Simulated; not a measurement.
# From PBEsol to G0W0: SnGe (honeycomb monolayer), part 2 of 2

Wanted: the fundamental gap of SnGe (honeycomb monolayer) with a many-body correction, and what it costs.

PBEsol, then G0W0 on it, plane waves, PAW. Known limits of the many-body steps: not at the basis limit; coarse mesh for a sheet; no spin-orbit coupling.

So far. Step 2 (Bands along the symmetry lines): The gap is direct, at (0.333, 0.333, 0.000). Step 3 (The quasiparticle correction): The gap on the mesh goes from 0.20 eV to 0.24 eV, a correction of +0.04 eV. The program marks an edge row as in doubt. Between the two edge states, bare exchange in place of the xc potential would open the gap by 2.48 eV, and correlation takes back 2.44 eV.

## 3. The quasiparticle correction (continued)

Level of this step: G0W0 on PBEsol, plane waves, PAW; PAW set soft_1.

Limits: finite bands, cutoff and mesh; coarse mesh for a sheet; no spin-orbit coupling. v1 is the top filled band, c1 the lowest empty one. Levels before and after the correction, in eV, zero at the valence-band top of each column:

```
           conduction bottom  valence top
Kohn-Sham               0.20         0.00
     G0W0               0.24         0.00
```

```
                        level  occupation  energy (eV)
Kohn-Sham  (0.333 0.333 0) v2           2       -3.221
Kohn-Sham  (0.333 0.333 0) v1           2        0.000
Kohn-Sham  (0.333 0.333 0) c1           0        0.198
Kohn-Sham  (0.333 0.333 0) c2           0        4.141
     G0W0  (0.333 0.333 0) v2           2       -3.188
     G0W0  (0.333 0.333 0) v1           2        0.000
     G0W0  (0.333 0.333 0) c1           0        0.238
     G0W0  (0.333 0.333 0) c2           0        4.142
```

The parts of the quasiparticle energy at the two band edges (eV; QP = start + Σx + Σc − Vxc):

```
 run               edge  start      Σx     Σc     Vxc     Z     QP
G0W0        valence top  -4.50  -11.09  -0.05  -11.02  0.56  -4.63
G0W0  conduction bottom  -4.30   -8.34  -2.49  -10.75  0.57  -4.39
```

## 4. What spin-orbit coupling does to the gap

Spin-orbit coupling can split or shift the edges; a non-collinear run measures by how much.

This step: DFT, PBEsol with spin-orbit coupling, plane waves, PAW; PAW set soft_1.

input.yaml

```yaml
crystal:
  lattice:
    - [4.3015682182, 0.0, 0.0]
    - [-2.1507841091, 3.725267353, 0.0]
    - [0.0, 0.0, 24.7]
  atoms:
    - { symbol: Sn, position: [0.3333333333, 0.6666666667, 0.484847451] }
    - { symbol: Ge, position: [0.6666666667, 0.3333333333, 0.515152549] }
  periodic: [true, true, false]
kpoints:
  mp_grid: { grid: [6, 6, 1] }
  band_path:
    path:
      - [0, 0, 0]
      - [0.5, 0, 0]
      - [0.3333333333333, 0.3333333333333, 0]
      - [0, 0, 0]
    npoints: 10
hamiltonian:
  xc: pbesol
  pseudopotentials: { kind: paw_fr, paw: { folder: soft_1 }, xc_functional: pbe }
scf:
  occupations: { method: fermi_dirac, width: 0.02 }
  n_extra_bands: 8
magnetization:
  noncollinear: true
  spin_orbit: true
output:
  eigenvalues: true
  write_density: true
  write_potential: true
  elf: true
  volumetric_format: npy
```

The run is started by

```console
$ dft run input.yaml --threads 8 --pin off --max-ram 17510MiB --backend cpu --events-out ev --progress --plain --runs-dir out
```

Numbers of over 12 decimals in the logs are rounded to 6 here.

Output:

```text
[...]
non-collinear run that drives no moment, with spin-orbit: no starting moment large enough to seed its density (crystal.atoms[].spin), no starting occupations that ask for one, no magnetisation constraint and no magnetic field, so the semilocal B_xc is pinned to zero
Crystal: 2 atoms, lattice volume = 395.805 Å³
Basis set: ecut = 420 eV, 7673 PW (Γ)
Bands: 36, of which v1, the nominal top of the filled ones, is band 28 counted from 1 (27 counted from 0)
Symmetry: 6 space group operations + 6 with time reversal
[...]
k-points: 7 of 36 (time reversal used)
Projection manifold: j_resolved (fully-relativistic pseudo-atomic orbitals)
[...]
SCF iter   1: F=—  HF=-10204.559940 eV  |F-HF|=—  |Δ(HF+E_count)|=         —  Δρ=1.05e-2  dr2=7.79e-1  dr2_m=0.00e0 (ungated)  ethr=2.72e-3  |M|=0.00e0 ∫|m|=0.00e0 μB  |m|>n=0.0e0 m-floor=0.0e0 τ_xc=0.0e0  β_m=0.30  ⟨swp⟩=1.3  Hψ=2213  notcnv=0
[...]
spin=Noncollinear: Resta preconditioning applied to the charge; magnetization (m_x, m_y, m_z) channels mix plain (no charge-response kernel on spin).
SCF iter   2: F=—  HF=-10204.412440 eV  |F-HF|=—  |Δ(HF+E_count)|=   1.47e-1  Δρ=6.73e-3  dr2=2.44e-1  dr2_m=0.00e0 (ungated)  ethr=2.72e-3  |M|=0.00e0 ∫|m|=0.00e0 μB  |m|>n=0.0e0 m-floor=0.0e0 τ_xc=0.0e0  β_m=0.41  ⟨swp⟩=3.3  Hψ=528  notcnv=0  defer=6
[...]
SCF iter   8: F=-10204.346613 eV  HF=-10204.346613 eV  |F-HF|=7.43e-8  |Δ(HF+E_count)|=   6.51e-7  Δρ=3.23e-6  dr2=4.38e-8  dr2_m=0.00e0 (ungated)  ethr=3.57e-10  |M|=0.00e0 ∫|m|=0.00e0 μB  |m|>n=0.0e0 m-floor=0.0e0 τ_xc=0.0e0  ⟨swp⟩=19.6  Hψ=1429  notcnv=0
SCF 1 converged in 8 iterations: F = -10204.346613 eV  dr2 = 4.38e-8
[...]
SCF converged after 8 iterations
Magnetization: |M| = 0.0000 μB,  M = (+0.0000, +0.0000, +0.0000) μB
Absolute magnetization: 0.0000 μB (∫|m|)
  site 0: m = (+0.0000, +0.0000, +0.0000) μB, |m| = 0.0000 μB  (R = 1.07 Å)
  site 1: m = (+0.0000, +0.0000, +0.0000) μB, |m| = 0.0000 μB  (R = 1.07 Å)
Free energy (F): -10204.346613 eV
[...]
Internal energy: -10204.346392 eV  (E = F + TS)
E sigma→0 (E₀):  -10204.346503 eV
Entropy (-TS):   -0.000221 eV (-0.111 meV/atom)
Fermi energy:    -4.396215 eV
[...]
--- Band table (eV; the first three rows and the last of 7) ---
  k-point 0: bands = [... 24 lower, -4.8859, -4.8859, -4.5580, -4.5580, -4.0221, -4.0221, -2.1522, -2.1522, ... 4 higher]
  k-point 1: bands = [... 24 lower, -6.2787, -6.1695, -5.2142, -5.1951, -2.6559, -2.6489, -2.1372, -2.0679, ... 4 higher]
  k-point 2: bands = [... 24 lower, -6.1043, -5.9968, -5.8972, -5.8470, -3.2002, -3.1257, -2.4648, -2.4410, ... 4 higher]
  k-point 6: bands = [... 24 lower, -7.7915, -7.6727, -4.5504, -4.4764, -4.3108, -4.2895, -0.3684, -0.3468, ... 4 higher]
  ° read free of the cell's end (the report's vacuum.weakly_bound_levels)
```

Elapsed: 12 s, on 8 threads of Arm Neoverse V2, shared host; peak memory 1.7 GiB; 88 s of CPU time.

This step gave:

```yaml
filled_bands: 28
gap: 0.1656 eV
valence_top_at: K
conduction_bottom_at: K
least_direct_gap: 0.1656 eV
cell_height: 24.7 Å
thickness_between_outer_atoms: 0.7485 Å
ionisation_potential_top_face: 4.620 eV
electron_affinity_top_face: 4.455 eV
```

The gap stands −0.03 eV against PBEsol.

With spin-orbit coupling the PBEsol gap goes from 0.198 eV to 0.166 eV, a change of −0.033 eV, read at the same corners and edge points and on the mesh. Added to the G0W0 gap, 0.238 eV, it gives 0.205 eV.

## 5. Summary of results

```yaml
pbesol_gap: 0.20 eV, direct
g0w0_gap_on_the_mesh: 0.24 eV, from k = (0.333, 0.333, 0.000) to k = (0.333, 0.333, 0.000)
with_the_spin_orbit_change: 0.20 eV
gw_settings: 6×6×1 mesh, 767 empty bands, screening to 90 eV, PAW set soft_1 files
known_limits: not at the basis limit; coarse mesh for a sheet
```

**Reading.** G0W0 changes the gap by +0.04 eV, from 0.20 eV to 0.24 eV on the mesh: the valence edge shifts by −0.12 eV and the conduction edge by −0.08 eV on the run's own scale; in a sheet such absolute shifts are far from their band limit. Z is 0.56 and 0.57 at the edges, low enough that weight is lost to satellites. The GW step took 6.4 min, about 163 times the 2.4 s of the PBEsol step. Bands and cutoff are finite, so the gap is not at the basis limit. The miss can reach some tenths of an eV and take either sign; the mesh is an error of its own. The mesh in the plane is coarse for a sheet; gap and any exciton binding can still move on denser ones. The program marks a band-edge row as in doubt, so the gap is less sure than its digits.

[Paths, hosts, dates, memory and timing lines, banners, echoed tables and standing remarks are left out of the program output.]

[Logs are printed without paths, hosts, clocks, repeated set-up lines and the standing remarks that a program may print on its own settings, such as how far it seeks lower states.]

[Runs of the session that timed out or met a known fault of the program may be left out.]

[Cells called generated may have been cut or substituted from an entry of the Crystallography Open Database or the Materials Project.]

[Hosts, paths, dates, database ids (printed as entryN), source tags and the programs' standing remarks are cut or masked in the printed files.]
